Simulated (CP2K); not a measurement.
Maleic anhydride has these distinct O atoms: O1 (bonded to C) and O3 (bonded to 2 C).

```xyz
9

O     2.4721    0.3220    0.1985
C     1.2697    0.2504    0.1194
O     0.4233    1.3752    0.2840
C    -0.9118    0.9203    0.1197
O    -1.8683    1.6531    0.1989
C    -0.8665   -0.5415   -0.1505
C     0.4143   -0.9343   -0.1508
H    -1.7698   -1.1232   -0.3097
H     0.8369   -1.9221   -0.3097
```

Their partial O K spectra (CP2K XAS_TDP, all-electron GAPW, PBEh(45%), aug-cc-pVDZ, TDA, GW2X-corrected core level, no relativity) are given in random order, each times the number of alike atoms.

Gaussian full width 0.5 eV, oscillator strength per eV, alike atoms added, rows of zeros left out:

```
E (eV)  curve 1  curve 2
530.75    0.000    0.008
531.00    0.000    0.066
531.25    0.000    0.142
531.50    0.000    0.077
531.75    0.000    0.011
535.50    0.001    0.000
535.75    0.016    0.000
536.00    0.045    0.003
536.25    0.032    0.016
536.50    0.006    0.018
536.75    0.000    0.006
537.00    0.000    0.001
537.25    0.005    0.001
537.50    0.016    0.001
537.75    0.016    0.009
538.00    0.034    0.019
538.25    0.087    0.013
538.50    0.063    0.009
538.75    0.021    0.018
539.00    0.031    0.024
539.25    0.043    0.015
539.50    0.020    0.008
539.75    0.003    0.010
540.00    0.004    0.019
540.25    0.007    0.031
540.50    0.004    0.028
540.75    0.001    0.031
541.00    0.002    0.023
541.25    0.003    0.014
541.50    0.002    0.016
541.75    0.002    0.021
542.00    0.001    0.039
542.25    0.002    0.038
542.50    0.004    0.025
542.75    0.007    0.010
543.00    0.016    0.010
543.25    0.018    0.025
543.50    0.009    0.025
543.75    0.002    0.020
```

Question: Which curve belongs to which atom?

Curve 1: O3 (bonded to 2 C), leading line at 536.06 eV (f = 0.025 an atom), ionisation energy 539.88 eV, term value 3.82 eV. Curve 2: O1 (bonded to C), leading line at 531.26 eV (f = 0.038 an atom), ionisation energy 538.91 eV, term value 7.65 eV. The leading line of an atom is its first one with 35 % of the strongest within 2.5 eV of its lowest line over the strength cut. A line lies at the core ionisation energy, which rises as an atom loses charge to its neighbours or to a π system, less the term value, which is large for a low π* or σ* orbital with weight on that atom.

Cost of the run (CP2K, core-level spectrum, PBEh(45%), all-electron, C4H2O3, 9 atoms, basis aug-cc-pVDZ): 18 s of wall time on 4 threads of Arm Neoverse V1, shared host.

[Banner, clock and machine lines of the logs are left out without a mark of their own.]

[Logs are printed without paths, hosts, clocks, repeated set-up lines and the standing remarks that a program may print on its own settings, such as how far it seeks lower states.]

[Hosts, paths, dates, database ids (printed as entryN), source tags and the programs' standing remarks are cut or masked in the printed files.]
